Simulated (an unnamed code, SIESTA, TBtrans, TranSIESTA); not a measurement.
# BN in line between two Au chains (relaxed at zero bias, lead layers held): electron transport, part 4 of 5

Which level of theory is enough for the transmission of BN in line between two Au chains (relaxed at zero bias, lead layers held)? The current runs along the third cell vector; the first and last atoms are layers of the leads.

SIESTA 5.4.2, the unnamed code, TranSIESTA 5.4.2 and TBtrans 5.4.2; PBE, numerical atomic orbitals (DZP), PseudoDojo norm-conserving files converted to PSML; other levels are named step by step (the session's first sound run).

So far, conductance (G₀): step 6 (T(E) at 0 V, case PBE, DZP) 0.473. Also open channels of the lead: step 6 1.000.

### Step 8. Transmission at zero bias, case periodic cell

This step: PBE, numerical atomic orbitals (DZP), PseudoDojo norm-conserving files converted to PSML; Hamiltonian of the periodic cell between leads' self-energies (TBtrans 5.4.2).

File TBT.fdf:

```
TS.Voltage 0 eV
TBT.HS DEV.TSHS
%block TBT.k
  1 0 0 0.0
  0 1 0 0.0
  0 0 1 0.0
%endblock TBT.k
%block TBT.Contour.line
  from -2.0125 eV to 2.0125 eV
  delta 0.025 eV
  method mid-rule
%endblock TBT.Contour.line
TBT.T.Bulk true
TBT.DOS.Gf true
TBT.T.Eig 3
TBT.Elecs.Eta 0.0001 eV
TBT.DOS.A true
TBT.Current.Orb true
%include DEV.fdf
```

Launch:

```sh
$ OMP_NUM_THREADS=1 mpirun -n 2 tbtrans TBT.fdf > periodic.tbt0.out
```

The program printed:

```text
[set-up: chosen lines alone; mixer, timer, moment and ruler lines and repeats of a warning are left out throughout]
                           *  WELCOME TO TBtrans  *
reinit: Reading from file TBT.fdf
reinit: System Label: DEV
tbt: Number of transport k-points = 1
tbt: Electronic temperature (reference)             =  300.0000 K
tbt: No applied bias
tbt:           >> Electrodes <<
tbt: >> Left
tbt:   Chemical shift                               =    0.000000 eV
tbt:   Electronic temperature                       =  300.000000 K
[...]
tbt:   Chemical shift                               =    0.000000 eV
tbt:   Electronic temperature                       =  300.000000 K
tbt:   Electrode self-energy imaginary Eta          =  0.1000E-03 eV
ts:              >> TBtrans contour <<
 Left principal cell is perfect!
 Right principal cell is perfect!
Region (6): [A]-device
  [ 4 -- 9 ]
  [ 1 -- 3 ]
  [ 4 -- 5 ]
  [ 10 -- 12 ]
  [ 8 -- 9 ]
Region (4): [TRI] device region
tbt: Estimated file size of DEV.TBT.nc: 4.441 MB
[...]
Currents (ensure entire Fermi function window):
Left -> Right, V [V] / I [A]:  0.00000     V /  0.00000     A
Left -> Right, V [V] / P [W]:  0.00000     V /  0.00000     W
```

One spin. The transmission by energy, zero at the Fermi level:

energy (eV), transmission and a bar:
```
   -2.000      0.549 #################
   -1.900      0.526 ################
   -1.800      0.502 ###############
   -1.700      0.479 ##############
   -1.600      0.460 ##############
   -1.500      0.447 #############
   -1.400      0.444 #############
   -1.300      0.458 ##############
   -1.200      0.519 ################
   -1.100      0.817 ##########################
   -1.075      0.933 #############################
   -1.000      0.722 ######################
   -0.900      0.800 #########################
   -0.800      0.865 ###########################
   -0.700      0.920 #############################
   -0.600      0.947 ##############################
   -0.575      0.949 ##############################
   -0.500      0.941 ##############################
   -0.400      0.913 #############################
   -0.300      0.889 ############################
   -0.200      0.894 ############################
   -0.100      0.923 #############################
    0.000      0.215 #####
    0.100      0.175 ####
    0.200      0.147 ###
    0.300      0.128 ###
    0.400      0.113 ##
    0.500      0.102 ##
    0.600      0.093 #
    0.700      0.086 #
    0.800      0.081 #
    0.900      0.076 #
    1.000      0.072 #
    1.100      0.069 #
    1.200      0.066 
    1.300      0.064 
    1.400      0.062 
    1.500      0.060 
    1.600      0.058 
    1.700      0.057 
    1.800      0.055 
    1.900      0.054 
    2.000      0.052
```

The conductance is 0.400 G0, 15 % under that of the case PBE, DZP. That is a thermal mean; T at the Fermi level itself gives 0.215 G0. The thermopower is positive, since T(E) falls through the Fermi level.

### Step 9. Self-consistent junction, 0 V, case basis DZ

This step: PBE, numerical atomic orbitals (DZ), PseudoDojo norm-conserving files converted to PSML; open system by non-equilibrium Green functions (TranSIESTA 5.4.2).

Changed here: basis DZ. A smaller basis is cheaper as a rule and a larger one more complete; the conductance shows what that is worth. The electrode was run again at this level first.

File DEV.fdf:

```
SystemLabel DEV
NumberOfAtoms 12
NumberOfSpecies 3
%block ChemicalSpeciesLabel
  1 79 Au
  2 5 B
  3 7 N
%endblock ChemicalSpeciesLabel
LatticeConstant 1.0 Ang
%block LatticeVectors
  9.000000 0.000000 0.000000
  0.000000 9.000000 0.000000
  0.000000 0.000000 28.625000
%endblock LatticeVectors
AtomicCoordinatesFormat Ang
%block AtomicCoordinatesAndAtomicSpecies
  4.500000 4.500000 1.300000 1
  4.500000 4.500000 3.900000 1
  4.500000 4.500000 6.500000 1
  4.500000 4.500000 9.090996 1
  4.500000 4.500000 11.763520 1
  4.500000 4.500000 13.712372 2
  4.500000 4.500000 15.020248 3
  4.500000 4.500000 16.943531 1
  4.500000 4.500000 19.514649 1
  4.500000 4.500000 22.125000 1
  4.500000 4.500000 24.725000 1
  4.500000 4.500000 27.325000 1
%endblock AtomicCoordinatesAndAtomicSpecies
XC.Functional GGA
XC.Authors PBE
PAO.BasisSize DZ
PAO.EnergyShift 0.01 Ry
PAO.SplitNorm 0.15
Mesh.Cutoff 300 Ry
ElectronicTemperature 300 K
Spin non-polarized
MaxSCFIterations 200
SCF.MustConverge true
SCF.DM.Tolerance 0.002
SCF.H.Tolerance 0.03 eV
TS.SCF.DM.Tolerance 0.0001
TS.SCF.H.Tolerance 2.205e-04 Ry
SCF.Mixer.Method Pulay
SCF.Mixer.Weight 0.1
SCF.Mixer.History 10
WriteMullikenPop 1
%block kgrid.MonkhorstPack
  1 0 0 0.0
  0 1 0 0.0
  0 0 6 0.0
%endblock kgrid.MonkhorstPack
%block TS.Elecs
  Left
  Right
%endblock TS.Elecs
%block TS.Elec.Left
  HS ELEC.TSHS
  DM-init bulk
  chemical-potential Left
  semi-inf-direction -A3
  electrode-position 1
  bulk true
  Eta 0.0001 eV
  Out-of-core true
  tbt.Out-of-core false
%endblock TS.Elec.Left
%block TS.Elec.Right
  HS ELEC.TSHS
  DM-init bulk
  chemical-potential Right
  semi-inf-direction +A3
  electrode-position end -1
  bulk true
  Eta 0.0001 eV
  Out-of-core true
  tbt.Out-of-core false
%endblock TS.Elec.Right
%block TS.ChemPots
  Left
  Right
%endblock TS.ChemPots
%block TS.ChemPot.Left
  mu V/2
  contour.eq
    begin
      C-Left
      T-Left
    end
%endblock TS.ChemPot.Left
%block TS.Contour.C-Left
  part circle
  from -130.0 eV + V/2 to -10 kT + V/2
  points 40
  method g-legendre
%endblock TS.Contour.C-Left
%block TS.Contour.T-Left
  part tail
  from prev to inf
  points 10
  method g-fermi
%endblock TS.Contour.T-Left
%block TS.ChemPot.Right
  mu -V/2
  contour.eq
    begin
      C-Right
      T-Right
    end
%endblock TS.ChemPot.Right
%block TS.Contour.C-Right
  part circle
  from -130.0 eV - V/2 to -10 kT - V/2
  points 40
  method g-legendre
%endblock TS.Contour.C-Right
%block TS.Contour.T-Right
  part tail
  from prev to inf
  points 10
  method g-fermi
%endblock TS.Contour.T-Right
TS.Elecs.Neglect.Principal true
TS.Contours.Eq.Pole 2.5 eV
%block TS.Contours.nEq
  neq
%endblock TS.Contours.nEq
%block TS.Contour.nEq.neq
  part line
  from -|V|/2 - 5 kT to |V|/2 + 5 kT
  delta 0.02 eV
  method mid-rule
%endblock TS.Contour.nEq.neq
SaveElectrostaticPotential true
DM.UseSaveDM true
SolutionMethod transiesta
TS.Voltage 0 eV
TS.SCF.dQ.Converge false
TS.Contours.nEq.Eta 0.005 eV
```

Launch:

```sh
$ OMP_NUM_THREADS=1 mpirun -n 2 siesta DEV.fdf > dz.scf0.out
```

The program printed:

```text
[...]
initatomlists: Number of atoms, orbitals, and projectors:     12   176   266
siesta: k-grid: Number of k-points = 4
ts: Voltage                                         =    0.0000 Volts
Attempting to read DM, EDM from TSDE file... Failed...
Attempting to read DM from file... Failed...
InitMesh: MESH = 96 x 96 x 300 = 2764800
[...]
iscf     Eharris(eV)        E_KS(eV)     FreeEng(eV)     dDmax    Ef(eV) dHmax(eV)
[...]
ts-scf:   13   -48078.480609   -48078.448630   -48078.448630  0.000864 -5.102086  0.007149
[...]
ts-q:    83.860    56.763     0.248    56.763     0.164  0.340E-01
ts-scf:   16   -48078.443183   -48078.445454   -48078.445454  0.000069 -5.102086  0.000284
[...]
SCF Convergence by DM+H criterion
max |DM_out - DM_in|         :     0.0000694723
max |H_out - H_in|      (eV) :     0.0002839408
     Q(TS) - Q(dev)          :     0.0339656055
SCF cycle converged after 16 iterations
Total charge                  [Q]  :    198.03397
Excess charge                [dQ]  :  3.39656E-02
siesta:         Total =  -40640.629214
siesta:         Fermi =      -5.102086
dhscf: Vacuum level (max, mean) =    0.605906    0.217644 eV
Job completed
```

The open region is not held to a fixed charge; it ends 0.034 electron over neutrality, which can shift levels.

### Step 10. Transmission at zero bias, case basis DZ

This step: PBE, numerical atomic orbitals (DZ), PseudoDojo norm-conserving files converted to PSML; open system by non-equilibrium Green functions (TBtrans 5.4.2).

TBT.fdf: that of step 8 with these lines changed.

```diff
@@ -1,3 +1,2 @@
 TS.Voltage 0 eV
-TBT.HS DEV.TSHS
 %block TBT.k
```

Launch:

```sh
$ OMP_NUM_THREADS=1 mpirun -n 2 tbtrans TBT.fdf > dz.tbt0.out
```

The program printed:

```text
[set-up: chosen lines alone; mixer, timer, moment and ruler lines and repeats of a warning are left out throughout]
                           *  WELCOME TO TBtrans  *
reinit: Reading from file TBT.fdf
reinit: System Label: DEV
tbt: Number of transport k-points = 1
tbt: Electronic temperature (reference)             =  300.0000 K
tbt: No applied bias
tbt:           >> Electrodes <<
tbt: >> Left
tbt:   Chemical shift                               =    0.000000 eV
tbt:   Electronic temperature                       =  300.000000 K
[...]
tbt:   Chemical shift                               =    0.000000 eV
tbt:   Electronic temperature                       =  300.000000 K
tbt:   Electrode self-energy imaginary Eta          =  0.1000E-03 eV
ts:              >> TBtrans contour <<
 Left principal cell is perfect!
 Right principal cell is perfect!
Region (6): [A]-device
  [ 4 -- 9 ]
  [ 1 -- 3 ]
  [ 4 -- 5 ]
  [ 10 -- 12 ]
  [ 8 -- 9 ]
Region (4): [TRI] device region
tbt: Estimated file size of DEV.TBT.nc: 2.511 MB
[...]
Currents (ensure entire Fermi function window):
Left -> Right, V [V] / I [A]:  0.00000     V /  0.00000     A
Left -> Right, V [V] / P [W]:  0.00000     V /  0.00000     W
```

One spin. Table of transmission by energy, zero at the Fermi level:

```tsv
energy (eV)	transmission
-2.000	0.340
-1.900	0.350
-1.800	0.361
-1.700	0.374
-1.600	0.391
-1.500	0.420
-1.400	0.487
-1.300	0.653
-1.200	0.334
-1.150	1.13
-1.100	0.845
-1.000	0.672
-0.900	0.632
-0.800	0.634
-0.700	0.658
-0.600	0.698
-0.500	0.753
-0.400	0.827
-0.300	0.928
-0.200	1.08
-0.100	1.31
-0.025	1.60
0.000	0.187
0.100	0.152
0.200	0.127
0.300	0.109
0.400	0.0963
0.500	0.0864
0.600	0.0788
0.700	0.0728
0.800	0.0681
0.900	0.0642
1.000	0.0610
1.100	0.0584
1.200	0.0562
1.300	0.0544
1.400	0.0528
1.500	0.0515
1.600	0.0503
1.700	0.0494
1.800	0.0486
1.900	0.0479
2.000	0.0474
```

The conductance is 0.636 G0, 35 % over that of the case PBE, DZP. That is a thermal mean; T at the Fermi level itself gives 0.187 G0.

### Step 11. The junction at zero bias, case basis TZP

This step: PBE, numerical atomic orbitals (TZP), PseudoDojo norm-conserving files converted to PSML; open system by non-equilibrium Green functions (TranSIESTA 5.4.2).

Changed here: basis TZP. A smaller basis is cheaper as a rule and a larger one more complete; the conductance shows what that is worth. The electrode was run again at this level first.

DEV.fdf: that of step 9 with these lines changed.

```diff
@@ -31,3 +31,3 @@
 XC.Authors PBE
-PAO.BasisSize DZ
+PAO.BasisSize TZP
 PAO.EnergyShift 0.01 Ry
```

Launch:

```sh
$ OMP_NUM_THREADS=1 mpirun -n 2 siesta DEV.fdf > tzp.scf0.out
```

The program printed:

```text
[...]
initatomlists: Number of atoms, orbitals, and projectors:     12   284   266
siesta: k-grid: Number of k-points = 4
ts: Voltage                                         =    0.0000 Volts
Attempting to read DM, EDM from TSDE file... Failed...
Attempting to read DM from file... Failed...
InitMesh: MESH = 96 x 96 x 300 = 2764800
[...]
iscf     Eharris(eV)        E_KS(eV)     FreeEng(eV)     dDmax    Ef(eV) dHmax(eV)
[...]
ts-scf:   11   -48039.440739   -48039.375016   -48039.375016  0.001616 -5.342122  0.030135
[...]
ts-q:    83.580    56.551     0.468    56.551     0.425  0.251E-01
ts-scf:   14   -48039.356445   -48039.359507   -48039.359507  0.000068 -5.342122  0.001578
[...]
SCF Convergence by DM+H criterion
max |DM_out - DM_in|         :     0.0000683062
max |H_out - H_in|      (eV) :     0.0015776902
     Q(TS) - Q(dev)          :     0.0251279925
SCF cycle converged after 14 iterations
Total charge                  [Q]  :    198.02513
Excess charge                [dQ]  :  2.51280E-02
siesta:         Total =  -40650.425187
siesta:         Fermi =      -5.342122
dhscf: Vacuum level (max, mean) =    0.614837    0.205998 eV
Job completed
```

The open region is not held to a fixed charge; it ends 0.025 electron over neutrality, which is small.

### Step 12. Transmission at zero bias, case basis TZP

This step: PBE, numerical atomic orbitals (TZP), PseudoDojo norm-conserving files converted to PSML; open system by non-equilibrium Green functions (TBtrans 5.4.2).

TBT.fdf is that of step 10.

Launch:

```sh
$ OMP_NUM_THREADS=1 mpirun -n 2 tbtrans TBT.fdf > tzp.tbt0.out
```

The program printed:

```text
[set-up: chosen lines alone; mixer, timer, moment and ruler lines and repeats of a warning are left out throughout]
                           *  WELCOME TO TBtrans  *
reinit: Reading from file TBT.fdf
reinit: System Label: DEV
tbt: Number of transport k-points = 1
tbt: Electronic temperature (reference)             =  300.0000 K
tbt: No applied bias
tbt:           >> Electrodes <<
tbt: >> Left
tbt:   Chemical shift                               =    0.000000 eV
tbt:   Electronic temperature                       =  300.000000 K
[...]
tbt:   Chemical shift                               =    0.000000 eV
tbt:   Electronic temperature                       =  300.000000 K
tbt:   Electrode self-energy imaginary Eta          =  0.1000E-03 eV
ts:              >> TBtrans contour <<
 Left principal cell is perfect!
 Right principal cell is perfect!
Region (6): [A]-device
  [ 4 -- 9 ]
  [ 1 -- 3 ]
  [ 4 -- 5 ]
  [ 10 -- 12 ]
  [ 8 -- 9 ]
Region (3): [TRI] device region
tbt: Estimated file size of DEV.TBT.nc: 7.648 MB
[...]
Currents (ensure entire Fermi function window):
Left -> Right, V [V] / I [A]:  0.00000     V /  0.00000     A
Left -> Right, V [V] / P [W]:  0.00000     V /  0.00000     W
```

One spin. The transmission by energy, zero at the Fermi level:

```tsv
energy (eV)	transmission
-2.000	0.532
-1.800	0.503
-1.600	0.473
-1.400	0.464
-1.200	0.542
-1.075	0.885
-1.000	1.03
-0.800	0.865
-0.600	0.914
-0.400	0.955
-0.200	1.01
-0.075	1.09
0.000	0.226
0.200	0.147
0.400	0.109
0.600	0.0875
0.800	0.0750
1.000	0.0669
1.200	0.0614
1.400	0.0574
1.600	0.0544
1.800	0.0519
2.000	0.0499
```

The conductance is 0.500 G0, 5.7 % over that of the case PBE, DZP. That is a thermal mean; T at the Fermi level itself gives 0.226 G0.

### Step 13. Self-consistent junction, 0 V, case energy shift 0.02 Ry

This step: PBE, numerical atomic orbitals (DZP), PseudoDojo norm-conserving files converted to PSML; open system by non-equilibrium Green functions (TranSIESTA 5.4.2).

Changed here: energy shift 0.02 Ry. The energy shift sets how far the orbitals reach: a smaller one gives longer tails, which matter for tunnelling. The electrode was run again at this level first.

DEV.fdf: that of step 11 with these lines changed.

```diff
@@ -31,4 +31,4 @@
 XC.Authors PBE
-PAO.BasisSize TZP
-PAO.EnergyShift 0.01 Ry
+PAO.BasisSize DZP
+PAO.EnergyShift 0.02 Ry
 PAO.SplitNorm 0.15
```

Launch:

```sh
$ OMP_NUM_THREADS=1 mpirun -n 2 siesta DEV.fdf > short.scf0.out
```

The program printed:

```text
[...]
initatomlists: Number of atoms, orbitals, and projectors:     12   216   266
siesta: k-grid: Number of k-points = 4
ts: Voltage                                         =    0.0000 Volts
Attempting to read DM, EDM from TSDE file... Failed...
Attempting to read DM from file... Failed...
InitMesh: MESH = 96 x 96 x 300 = 2764800
[...]
iscf     Eharris(eV)        E_KS(eV)     FreeEng(eV)     dDmax    Ef(eV) dHmax(eV)
[...]
ts-scf:   11   -48054.276434   -48054.213878   -48054.213878  0.001621 -4.579330  0.149464
[...]
ts-q:    83.596    56.558     0.457    56.558     0.414  0.250E-01
ts-scf:   14   -48054.155680   -48054.155638   -48054.155638  0.000055 -4.579330  0.000678
[...]
SCF Convergence by DM+H criterion
max |DM_out - DM_in|         :     0.0000554494
max |H_out - H_in|      (eV) :     0.0006783997
     Q(TS) - Q(dev)          :     0.0250333811
SCF cycle converged after 14 iterations
Total charge                  [Q]  :    198.02503
Excess charge                [dQ]  :  2.50334E-02
siesta:         Total =  -40629.306633
siesta:         Fermi =      -4.579330
dhscf: Vacuum level (max, mean) =    0.782892    0.231341 eV
Job completed
```

The open region is not held to a fixed charge; it ends 0.025 electron over neutrality, which is small.

### Step 14. Transmission at zero bias, case energy shift 0.02 Ry

This step: PBE, numerical atomic orbitals (DZP), PseudoDojo norm-conserving files converted to PSML; open system by non-equilibrium Green functions (TBtrans 5.4.2).

TBT.fdf is that of step 12.

Launch:

```sh
$ OMP_NUM_THREADS=1 mpirun -n 2 tbtrans TBT.fdf > short.tbt0.out
```

The program printed:

```text
[set-up: chosen lines alone; mixer, timer, moment and ruler lines and repeats of a warning are left out throughout]
                           *  WELCOME TO TBtrans  *
reinit: Reading from file TBT.fdf
reinit: System Label: DEV
tbt: Number of transport k-points = 1
tbt: Electronic temperature (reference)             =  300.0000 K
tbt: No applied bias
tbt:           >> Electrodes <<
tbt: >> Left
tbt:   Chemical shift                               =    0.000000 eV
tbt:   Electronic temperature                       =  300.000000 K
[...]
tbt:   Chemical shift                               =    0.000000 eV
tbt:   Electronic temperature                       =  300.000000 K
tbt:   Electrode self-energy imaginary Eta          =  0.1000E-03 eV
ts:              >> TBtrans contour <<
 Left principal cell is perfect!
 Right principal cell is perfect!
Region (6): [A]-device
  [ 4 -- 9 ]
  [ 1 -- 3 ]
  [ 4 -- 5 ]
  [ 10 -- 12 ]
  [ 8 -- 9 ]
Region (4): [TRI] device region
tbt: Estimated file size of DEV.TBT.nc: 4.207 MB
[...]
Currents (ensure entire Fermi function window):
Left -> Right, V [V] / I [A]:  0.00000     V /  0.00000     A
Left -> Right, V [V] / P [W]:  0.00000     V /  0.00000     W
```

One spin. Transmission against energy, zero at the Fermi level:

```tsv
energy (eV)	transmission
-2.000	0.492
-1.900	0.496
-1.800	0.497
-1.700	0.496
-1.600	0.496
-1.500	0.500
-1.400	0.511
-1.300	0.539
-1.200	0.610
-1.100	0.777
-1.000	1.32
-0.900	1.13
-0.800	1.03
-0.700	1.01
-0.600	1.03
-0.500	1.07
-0.400	1.13
-0.300	1.21
-0.200	1.33
-0.100	1.44
-0.025	1.56
0.000	1.49
0.100	0.196
0.200	0.162
0.300	0.138
0.400	0.120
0.500	0.107
0.600	0.0976
0.700	0.0901
0.800	0.0841
0.900	0.0793
1.000	0.0753
1.100	0.0720
1.200	0.0692
1.300	0.0668
1.400	0.0647
1.500	0.0629
1.600	0.0612
1.700	0.0597
1.800	0.0583
1.900	0.0569
2.000	0.0557
```

The conductance is 0.975 G0, 2.1 times that of the case PBE, DZP. That is a thermal mean; T at the Fermi level itself gives 1.49 G0.

(Continued in part 5 of 5.)

[Logs are printed without paths, hosts, clocks, repeated set-up lines and the standing remarks that a program may print on its own settings, such as how far it seeks lower states.]

[Hosts, paths, dates, database ids (printed as entryN), source tags and the programs' standing remarks are cut or masked in the printed files.]

[The hand estimate by Mott's formula is printed only where it lies within 25 % of the full integral.]
